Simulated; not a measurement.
# 1 ML Co on Ta(110), 2 substrate layers: which magnetic order is lowest

Wanted: the moments of 1 ML Co on Ta(110), 2 substrate layers and the energy of each order that was tried.

Main program and level: unnamed code; PBE; plane-wave spin-polarised DFT, collinear, PAW, self-consistent single point; PAW set soft_1.

**1. The structure**

The cell holds 3 atoms: 2 Ta and 1 Co. Cell: a = 2.860 Å, b = 2.860 Å, c = 18.446 Å, α = 90.0°, β = 90.0°, γ = 109.5°. pseudomorphic film on the measured substrate lattice, hard-sphere layer spacings, unrelaxed, 14 A of vacuum. Vacuum lies along c.

**2. Start 1: ferro +**

The first start has every moment pointing the same way.

input.yaml

```yaml
crystal:
  lattice:
    - [1.65128, -2.335263, 0.0]
    - [1.65128, 2.335263, 0.0]
    - [0.0, 0.0, 18.446173]
  atoms:
    - { symbol: Ta, position: [0.0, 0.0, 0.379482] }
    - { symbol: Ta, position: [0.5, 0.5, 0.506081] }
    - { symbol: Co, position: [0.0, 0.0, 0.620518], spin: 2.0 }
magnetization:
  spin_polarized: true
kpoints:
  mp_grid: { grid: [12, 12, 1] }
hamiltonian:
  xc: pbe
  pseudopotentials: { kind: paw, paw: { folder: soft_1 } }
scf:
  occupations: { method: fermi_dirac, width: 0.05 }
  lower_state_search: "off"
checkpoint:
  write: ground.run
  compress: false
  write_wavefunctions: false
  write_every: 100000
```

Command:

```console
dft run input.yaml --threads 4 --pin off --max-ram 8192MiB --backend cpu --events-out ev --progress --plain --runs-dir out
```

Numbers of over 12 decimals in the logs are rounded to 6 here.

The program printed:

```text
Engine: dft, aarch64-unknown-linux-gnu
Pseudopotentials: kind: paw
Pseudopotential: Ta, paw, valence charge 13, recommended cutoff 420 eV (normal), soft_1/Ta.paw
Pseudopotential: Co, paw, valence charge 17, recommended cutoff 420 eV (normal), soft_1/Co.paw
Functional definition: PBE
  parameter kappa = 0.804
  parameter beta = 0.066725
  exchange = pbe_x(kappa = kappa, mu = beta*pi^2/3)
  correlation = pbe_c(beta = beta)
Crystal: 3 atoms, lattice volume = 142.263 Å³
Basis set: ecut = 420 eV, 2779 PW (Γ)
Bands: 27, of which v1, the nominal top of the filled ones, is band 22 counted from 1 (21 counted from 0)
Symmetry: 4 space group operations
Space group: Cmm2 (ITA 35), of the structure as read, at distance tolerance 5.2e-5 Å
Magnetic group: BNS 35.165 (UNI 263), of the structure as read, at distance tolerance 5.2e-5 Å
k-points: 43 of 144
Non-local potential: Ta, projectors of the file, l = 0: 3, l = 1: 2, l = 2: 2, l = 3: 1
Non-local potential: Co, projectors of the file, l = 0: 3, l = 1: 2, l = 2: 3, l = 3: 1
PAW form: soft (Blöchl's): semilocal exchange-correlation on the pseudo side does not see the compensation charge
PAW one-centre angular grid: Ta, 590 points (default); XC on 64 Gauss nodes
PAW one-centre angular grid: Co, 590 points (default); XC on 64 Gauss nodes
Initial density: superposition of atomic densities (neutral atoms: chi_scale 0, normalization atom)
Starting moments: Σ|m| = 2 μB on 1 of 3 sites
Initial wavefunctions: pseudopotential atomic-orbital guess
Functional: x = pbe(κ = 0.804, μ = 0.219515), c = pbe(β = 0.066725)
SCF iter   1: F=—  HF=-24992.262870 eV  |F-HF|=—  |Δ(HF+E_count)|=         —  Δρ=1.09e-1 (↑2.55e-2 ↓1.09e-1)  dr2=6.12e1  dr2_m=2.77e0  M=0.552 μB ∫|m|=0.773 μB  β_m=0.30  ethr=3.10e-3  ⟨swp⟩=7.7  Hψ=10961  notcnv=0
preconditioner: auto → LDOS  [metal: Δε(μ)=0.006 eV  Ē_g=4.435 eV  σ=0.050 eV  W_gap=0.03  n_scr=12 (ndim 8)  ℏωp=13.6 eV  f_vac=0.539  D(μ)=3.93/eV (n_scr^D=12)]
spin=Collinear: LDOS preconditioning applied to the charge; magnetization (m = ρ↑ − ρ↓) channel mixes plain (no charge-response kernel on spin).
SCF iter   2: F=—  HF=-24990.724769 eV  |F-HF|=—  |Δ(HF+E_count)|=    1.54e0  Δρ=7.08e-2 (↑1.91e-2 ↓7.08e-2)  dr2=3.50e1  dr2_m=1.02e0  M=0.661 μB ∫|m|=0.887 μB  β_m=0.30  ethr=3.10e-3  ⟨swp⟩=2.4  Hψ=4246  notcnv=0  defer=12
SCF iter   3: F=—  HF=-24990.136659 eV  |F-HF|=—  |Δ(HF+E_count)|=   5.88e-1  Δρ=1.93e-2 (↑1.19e-2 ↓1.93e-2)  dr2=6.63e0  dr2_m=4.15e-2  M=0.956 μB ∫|m|=1.258 μB  β_m=0.30  ethr=3.10e-3  ⟨swp⟩=4.0  Hψ=4842  notcnv=0  defer=12
SCF iter   4: F=—  HF=-24990.056441 eV  |F-HF|=—  |Δ(HF+E_count)|=   8.02e-2  Δρ=2.10e-2 (↑1.61e-2 ↓2.10e-2)  dr2=3.89e0  dr2_m=1.25e-2  M=1.037 μB ∫|m|=1.282 μB  β_m=0.30  ethr=3.10e-3  ⟨swp⟩=2.7  Hψ=4172  notcnv=0  defer=6
SCF iter   5: F=—  HF=-24990.020072 eV  |F-HF|=—  |Δ(HF+E_count)|=   3.64e-2  Δρ=2.40e-2 (↑6.07e-3 ↓2.40e-2)  dr2=1.26e0  dr2_m=2.69e-1  M=1.387 μB ∫|m|=1.691 μB  β_m=1.00  ethr=3.10e-3  ⟨swp⟩=2.2  Hψ=3203  notcnv=0  defer=6
SCF iter   6: F=—  HF=-24989.981582 eV  |F-HF|=—  |Δ(HF+E_count)|=   3.85e-2  Δρ=4.12e-3 (↑1.98e-3 ↓4.12e-3)  dr2=1.13e-1  dr2_m=2.47e-3  M=1.380 μB ∫|m|=1.752 μB  β_m=1.00  ethr=2.92e-3  ⟨swp⟩=2.0  Hψ=2932  notcnv=0  defer=5
SCF iter   7: F=—  HF=-24990.018607 eV  |F-HF|=—  |Δ(HF+E_count)|=   3.70e-2  Δρ=4.90e-3 (↑1.55e-3 ↓4.90e-3)  dr2=1.16e-1  dr2_m=4.94e-3  M=1.404 μB ∫|m|=1.814 μB  β_m=1.00  ethr=2.63e-4  ⟨swp⟩=2.1  Hψ=3152  notcnv=0  defer=5
SCF iter   8: F=—  HF=-24990.044181 eV  |F-HF|=—  |Δ(HF+E_count)|=   2.56e-2  Δρ=9.87e-4 (↑4.61e-4 ↓9.87e-4)  dr2=5.40e-3  dr2_m=2.94e-4  M=1.382 μB ∫|m|=1.808 μB  β_m=0.30  ethr=2.63e-4  ⟨swp⟩=2.1  Hψ=2672  notcnv=0  defer=5
SCF iter   9: F=—  HF=-24990.060223 eV  |F-HF|=—  |Δ(HF+E_count)|=   1.60e-2  Δρ=1.89e-3 (↑7.92e-4 ↓1.89e-3)  dr2=6.25e-3  dr2_m=2.25e-3  M=1.416 μB ∫|m|=1.849 μB  β_m=1.00  ethr=1.26e-5  ⟨swp⟩=2.0  Hψ=4254  notcnv=0  defer=5
SCF iter  10: F=—  HF=-24990.066292 eV  |F-HF|=—  |Δ(HF+E_count)|=   6.07e-3  Δρ=1.53e-3 (↑2.84e-4 ↓1.53e-3)  dr2=5.29e-3  dr2_m=1.03e-3  M=1.430 μB ∫|m|=1.874 μB  β_m=1.00  ethr=1.26e-5  ⟨swp⟩=1.3  Hψ=2372  notcnv=0  defer=5
[...]
spin-set hold released at iteration 15 (site moments' squared step at or under half its running peak, from the soft ceiling on): the magnetisation degrees of freedom join the quasi-Newton model from the next iteration; the mixer history was flushed
[...]
SCF iter  17: F=—  HF=-24990.082575 eV  |F-HF|=—  |Δ(HF+E_count)|=   1.10e-3  Δρ=1.71e-3 (↑1.05e-3 ↓1.71e-3)  dr2=1.89e-2  dr2_m=1.53e-4  M=1.518 μB ∫|m|=2.003 μB  β_m=0.50  ethr=1.18e-6  ⟨swp⟩=2.1  Hψ=4395  notcnv=0  defer=5
SCF iter  18: F=—  HF=-24990.081476 eV  |F-HF|=—  |Δ(HF+E_count)|=   1.10e-3  Δρ=1.47e-3 (↑3.37e-4 ↓1.47e-3)  dr2=2.20e-3  dr2_m=9.92e-4  M=1.502 μB ∫|m|=1.991 μB  β_m=0.70  ethr=1.18e-6  ⟨swp⟩=2.4  Hψ=4472  notcnv=0  defer=5
SCF iter  19: F=—  HF=-24990.082515 eV  |F-HF|=—  |Δ(HF+E_count)|=   1.04e-3  Δρ=3.83e-4 (↑3.83e-4 ↓1.62e-4)  dr2=1.94e-4  dr2_m=3.78e-5  M=1.502 μB ∫|m|=1.986 μB  β_m=0.71  ethr=1.18e-6  ⟨swp⟩=2.0  Hψ=4175  notcnv=0  defer=5
SCF iter  20: F=—  HF=-24990.082765 eV  |F-HF|=—  |Δ(HF+E_count)|=   2.50e-4  Δρ=1.16e-4 (↑1.16e-4 ↓8.11e-5)  dr2=1.68e-5  dr2_m=9.74e-6  M=1.495 μB ∫|m|=1.977 μB  β_m=0.61  ethr=4.51e-7  ⟨swp⟩=2.3  Hψ=3912  notcnv=0  defer=5
SCF iter  21: F=—  HF=-24990.082815 eV  |F-HF|=—  |Δ(HF+E_count)|=   4.95e-5  Δρ=3.98e-5 (↑2.30e-5 ↓3.98e-5)  dr2=4.07e-6  dr2_m=1.19e-6  M=1.493 μB ∫|m|=1.973 μB  β_m=0.80  ethr=3.91e-8  ⟨swp⟩=2.1  Hψ=4267  notcnv=0  defer=5
iter 22 did not close the SCF: its close was put off for a magnetic moment that had not settled (scf_convergence_deferred on its scf_iter line)
SCF iter  22: F=-24990.082822 eV  HF=-24990.082821 eV  |F-HF|=1.98e-7  |Δ(HF+E_count)|=   6.52e-6  Δρ=5.18e-6 (↑3.75e-6 ↓5.18e-6)  dr2=3.87e-8  dr2_m=2.06e-8  M=1.492 μB ∫|m|=1.972 μB  β_m=0.90  ethr=2.33e-10  ⟨swp⟩=2.7  Hψ=7547  notcnv=0
iter 23 met the thresholds in force, and the SCF goes on: an eigenvalue changes by 0.72 meV, over its tolerance of 0.50 meV (output.eigenvalues, Limitations)
SCF iter  23: F=-24990.082822 eV  HF=-24990.082822 eV  |F-HF|=1.38e-8  |Δ(HF+E_count)|=   2.61e-7  Δρ=1.87e-6 (↑1.68e-6 ↓1.87e-6)  dr2=1.99e-8  dr2_m=1.57e-9  M=1.492 μB ∫|m|=1.972 μB  β_m=0.77  ethr=9.00e-11  ⟨swp⟩=1.0  Hψ=6977  notcnv=0
SCF iter  24: F=-24990.082822 eV  HF=-24990.082822 eV  |F-HF|=2.18e-11  |Δ(HF+E_count)|=   1.53e-9  Δρ=7.92e-7 (↑6.88e-7 ↓7.92e-7)  dr2=1.41e-9  dr2_m=4.97e-10  M=1.492 μB ∫|m|=1.972 μB  ethr=4.64e-11  ⟨swp⟩=1.0  Hψ=6264  notcnv=0
SCF 1 converged in 24 iterations: F = -24990.082822 eV  dr2 = 1.41e-9
  greatest PAW one-centre occupation: 1.002 electrons in one spin orbital (limit 2), on the Co atom at site 2 (counted from 0), in its partial waves of l = 1
SCF converged after 24 iterations
an eigenvalue changed by more than its tolerance at an iteration that met the thresholds in force, so the SCF went on 1 time: the last check found none over its tolerance
Magnetization: 1.4924 μB (22.2462 up, 20.7538 down)
Absolute magnetization: 1.9742 μB (∫|ρ↑−ρ↓|, with the PAW one-centre terms)
Spin contamination: 0.2224 ħ² per cell (⟨S²⟩ above its minimum at these occupations)
Per-site moments (μB) at R_I (Å): [(0.010532, 1.179792), (-0.037843, 1.105525), (1.659164, 1.105525)]
Free energy (F): -24990.082822 eV
Harris-Foulkes:  -24990.082822 eV  (|F-HF|=2.18e-11)
Internal energy: -24990.047510 eV  (E = F + TS)
E sigma→0 (E₀):  -24990.065166 eV
Entropy (-TS):   -0.035312 eV (-11.771 meV/atom)
Fermi energy:    3.347184 eV
--- Per-component energies (eV) ---
  E_band       = -1112.136219
  E_kinetic    = 1069.638635
  E_local      = -32482.270025  (includes V_loc(G=0)·N_el)
  E_nonlocal   = 416.296582
  E_hartree    = 15614.220597
  E_xc         = -728.473770
  E_vxc        = -577.499820  (∫ρ·V_xc dr)
  E_paw        = -18184.226570  (= ΣΔE_a)
  E_vpaw       = -766.742837  (= ΣTr[D̂ρ^β])
  E_aug_tail   = 0.000174  (compensation charges beyond the density's cutoff)
  E_ewald      = 9304.766867
  E_smearing   = -0.035312  (= −TS)
  E_closure    = -0.000000  (closes the sum)
  Σ components = -24990.082822   (vs F -24990.082822, Δ=0.00e0)
```

The job ended after 14 s (4 threads of Arm Neoverse V2, shared host; peak memory 0.53 GiB).

Site moment by atom:

| atom | site moment (μB) |
| --- | --- |
| Ta1 | 0.01 |
| Ta2 | -0.04 |
| Co3 | 1.66 |

The run ends ferromagnetic, with moments up to 1.66 μB.

**3. Start 2: antiferro q=(1/2,1/2,0) +−**

Wavevectors q are in fractions of the reciprocal vectors of the first cell as typed.

Opposed moments come next; the k mesh has the same density, so that energies compare.

The cell is doubled to 6 atoms to hold this order.

input.yaml, the sections that differ from step 2:

```yaml
crystal:
  lattice:
    - [3.30256, -4.670526, 0.0]
    - [3.30256, 0.0, 0.0]
    - [0.0, 0.0, 18.446173]
  atoms:
    - { symbol: Ta, position: [0.0, 0.0, 0.379482] }
    - { symbol: Ta, position: [0.5, 0.0, 0.379482] }
    - { symbol: Ta, position: [0.0, 0.5, 0.506081] }
    - { symbol: Ta, position: [0.5, 0.5, 0.506081] }
    - { symbol: Co, position: [0.0, 0.0, 0.620518], spin: 2.0 }
    - { symbol: Co, position: [0.5, 0.0, 0.620518], spin: -2.0 }
kpoints:
  mp_grid: { grid: [6, 12, 1] }
# magnetization, hamiltonian, scf, checkpoint: as in step 2
```

The program printed:

```text
[...]
Crystal: 6 atoms, lattice volume = 284.527 Å³
Basis set: ecut = 420 eV, 5585 PW (Γ)
Bands: 54, of which v1, the nominal top of the filled ones, is band 43 counted from 1 (42 counted from 0)
[... 1 set-up line as in the run before ...]
[...]
k-points: 25 of 72
[...]
Starting moments: Σ|m| = 4 μB on 2 of 6 sites
Starting magnetic order: antiferromagnet; a translation exchanges its spin sublattices: spin-degenerate at every k-point
[...]
SCF iter   1: F=—  HF=-49984.607936 eV  |F-HF|=—  |Δ(HF+E_count)|=         —  Δρ=7.97e-2 (↑7.97e-2 ↓7.97e-2)  dr2=1.26e2  dr2_m=5.42e0  M=0.000 μB ∫|m|=1.511 μB  β_m=0.30  ethr=3.10e-3  ⟨swp⟩=8.4  Hψ=5900  notcnv=0  defer=1
[...]
SCF iter  12: F=—  HF=-49979.974845 eV  |F-HF|=—  |Δ(HF+E_count)|=   4.04e-3  Δρ=2.44e-4 (↑2.44e-4 ↓2.44e-4)  dr2=2.85e-4  dr2_m=1.19e-4  M=0.000 μB ∫|m|=3.574 μB  β_m=0.30  ethr=6.01e-6  ⟨swp⟩=1.8  Hψ=1470  notcnv=0  defer=43
[...]
spin-set hold released at iteration 12 (site moments contracting): the magnetisation degrees of freedom join the quasi-Newton model from the next iteration; the mixer history was flushed
SCF iter  13: F=—  HF=-49979.978775 eV  |F-HF|=—  |Δ(HF+E_count)|=   3.93e-3  Δρ=7.68e-4 (↑7.68e-4 ↓7.68e-4)  dr2=2.75e-3  dr2_m=1.30e-3  M=0.000 μB ∫|m|=3.605 μB  β_m=0.30  ethr=3.31e-7  ⟨swp⟩=2.4  Hψ=2432  notcnv=0  defer=43
[...]
SCF iter  22: F=-49979.987179 eV  HF=-49979.987179 eV  |F-HF|=1.96e-8  |Δ(HF+E_count)|=   4.59e-8  Δρ=2.06e-6 (↑2.06e-6 ↓2.06e-6)  dr2=4.15e-8  dr2_m=6.17e-9  M=0.000 μB ∫|m|=3.749 μB  ethr=1.16e-10  ⟨swp⟩=2.8  Hψ=3670  notcnv=0
SCF 1 converged in 22 iterations: F = -49979.987179 eV  dr2 = 4.15e-8
[...]
SCF converged after 22 iterations
Magnetization: 0.0000 μB (43.0000 up, 43.0000 down)
Absolute magnetization: 3.7501 μB (∫|ρ↑−ρ↓|, with the PAW one-centre terms)
[...]
Per-site moments (μB) at R_I (Å): [(-0.027714, 1.179792), (0.027714, 1.179792), (-0.093414, 1.105525), (0.093414, 1.105525), (1.553178, 1.105525), (-1.553178, 1.105525)]
Free energy (F): -49979.987179 eV
[...]
Internal energy: -49979.902115 eV  (E = F + TS)
E sigma→0 (E₀):  -49979.944647 eV
Entropy (-TS):   -0.085064 eV (-14.177 meV/atom)
Fermi energy:    3.316558 eV
[...]
```

Wall time 13 s (4 threads); peak memory 0.87 GiB; 48 s of CPU time.

Site moment by atom:

| atom | site moment (μB) |
| --- | --- |
| Ta1 | -0.03 |
| Ta2 | 0.03 |
| Ta3 | -0.09 |
| Ta4 | 0.09 |
| Co5 | 1.55 |
| Co6 | -1.55 |

The run ends antiferromagnetic, with moments up to 1.55 μB, 29.7 meV an atom above the first run in free energy.

**4. Run 3 (antiferro q=(0,1/2,0) +−)**

The density is converged from the given moments; the state reached depends on that start.

The cell is doubled to 6 atoms to hold this order.

This run holds the same structure in another cell (a 5.720 → 2.860 Å, b 3.303 → 5.720 Å, γ 54.7 → 109.5°).

input.yaml, the sections that differ from step 3:

```yaml
crystal:
  lattice:
    - [1.65128, -2.335263, 0.0]
    - [3.30256, 4.670526, 0.0]
    - [0.0, 0.0, 18.446173]
  atoms:
    - { symbol: Ta, position: [0.0, 0.0, 0.379482] }
    - { symbol: Ta, position: [0.0, 0.5, 0.379482] }
    - { symbol: Ta, position: [0.5, 0.25, 0.506081] }
    - { symbol: Ta, position: [0.5, 0.75, 0.506081] }
    - { symbol: Co, position: [0.0, 0.0, 0.620518], spin: 2.0 }
    - { symbol: Co, position: [0.0, 0.5, 0.620518], spin: -2.0 }
kpoints:
  mp_grid: { grid: [12, 6, 1] }
# magnetization, hamiltonian, scf, checkpoint: as in step 3
```

The program printed:

```text
[...]
Crystal: 6 atoms, lattice volume = 284.527 Å³
Basis set: ecut = 420 eV, 5533 PW (Γ)
Bands: 54, of which v1, the nominal top of the filled ones, is band 43 counted from 1 (42 counted from 0)
Symmetry: 2 space group operations
[...]
k-points: 38 of 72
[...]
Starting moments: Σ|m| = 4 μB on 2 of 6 sites
[...]
Per-site moments (μB) at R_I (Å): [(-0.047767, 1.179792), (0.047767, 1.179792), (4.0373914547558153e-17, 1.105525), (-1.0821083374812984e-16, 1.105525), (1.603979, 1.105525), (-1.603979, 1.105525)]
Free energy (F): -49980.033401 eV
[...]
Internal energy: -49979.958027 eV  (E = F + TS)
E sigma→0 (E₀):  -49979.995714 eV
Entropy (-TS):   -0.075374 eV (-12.562 meV/atom)
Fermi energy:    3.351949 eV
[...]
[key lines of the parts left out:]
SCF converged after 20 iterations
Magnetization: 0.0000 μB (43.0000 up, 43.0000 down)
```

The job ended after 17 s (4 threads; peak memory 1 GiB; 65 s of CPU time).

Site moment by atom:

| atom | site moment (μB) |
| --- | --- |
| Ta1 | -0.05 |
| Ta2 | 0.05 |
| Ta3 | 0.00 |
| Ta4 | 0.00 |
| Co5 | 1.60 |
| Co6 | -1.60 |

The run ends antiferromagnetic, with moments up to 1.60 μB, 22.0 meV an atom above the first run in free energy.

**5. The states side by side**

Lowest of the starts tried; no proof of the ground state. Ranking, by row:

| typed order | final state | order kept | energy over the lowest (meV an atom) | energy (meV a magnetic atom) | largest moment (μB) | net moment (μB a cell) | atoms |
| --- | --- | --- | --- | --- | --- | --- | --- |
| ferro + | ferromagnetic | yes | 0 | 0 | 1.659 | 1.492 | 3 |
| antiferro q=(0,1/2,0) +- | antiferromagnetic | yes | 22.04 | 66.12 | 1.604 | 0 | 6 |
| antiferro q=(1/2,1/2,0) +- | antiferromagnetic | yes | 29.74 | 89.23 | 1.553 | 0 | 6 |

**6. Do the couplings give these energies?**

Couplings from a run on the lowest state (constrained moments), the nearest shells, then any above a tenth of the largest J:

| pair | distance (Å) | mean J (meV) | range within the shell (meV) |
| --- | --- | --- | --- |
| Co–Co | 2.86 | 9.42 | 0 |
| Co–Co | 3.30 | -0.908 | 0 |
| Co–Co | 4.67 | 1.59 | 0 |
| Co–Co | 5.48 | 2.13 | 0 |
| Co–Co | 5.72 | 1.63 | 0 |
| Co–Co | 6.61 | -0.346 | 0 |
| Co–Co | 7.20 | 0.451 | 0 |

With E = −Σ J e·e over ordered pairs, summed pair by pair out to 8.09 Å, the orders cost (meV a magnetic atom):

| typed order | self-consistent | from the couplings |
| --- | --- | --- |
| ferro + | 0.0 | 0.0 |
| antiferro q=(0,1/2,0) +- | 66.1 | 54.9 |
| antiferro q=(1/2,1/2,0) +- | 89.2 | 96.0 |

**7. Results**

```json
{"lowest state found": "ferromagnetic (typed ferro +)", "largest site moment in that state": "1.66 μB", "net moment a cell in that state": "1.49 μB", "next state": "antiferromagnetic, 66.1 meV a magnetic atom higher"}
```

Of the runs that finished, the ferromagnetic state from the start «ferro +» lies lowest, with moments up to 1.66 μB, 66 meV a magnetic atom below the next, an antiferromagnetic state. The couplings rank the orders as the self-consistent runs do; the largest miss is 11.2 meV, on an order at 66.1 meV.

Caveats: Only free energies at a smearing of 0.05 eV are compared; with states at the Fermi level the differences shift at zero width. Only 3 distinct end states were reached, which is no proof of the ground state: further patterns and wavevectors are not in the ranking. The program's own search for lower states was off in the run that this rests on.

[Logs and program files are shortened in this print: banners, set-up blocks, solver, clock and traceback lines can be left out without a mark of their own.]

[Logs are printed without paths, hosts, clocks, repeated set-up lines and the standing remarks that a program may print on its own settings, such as how far it seeks lower states.]

[Hosts, paths, dates, database ids (printed as entryN), source tags and the programs' standing remarks are cut or masked in the printed files.]

[Where a cell is said to come from a database of computed structures, the database is the Materials Project.]
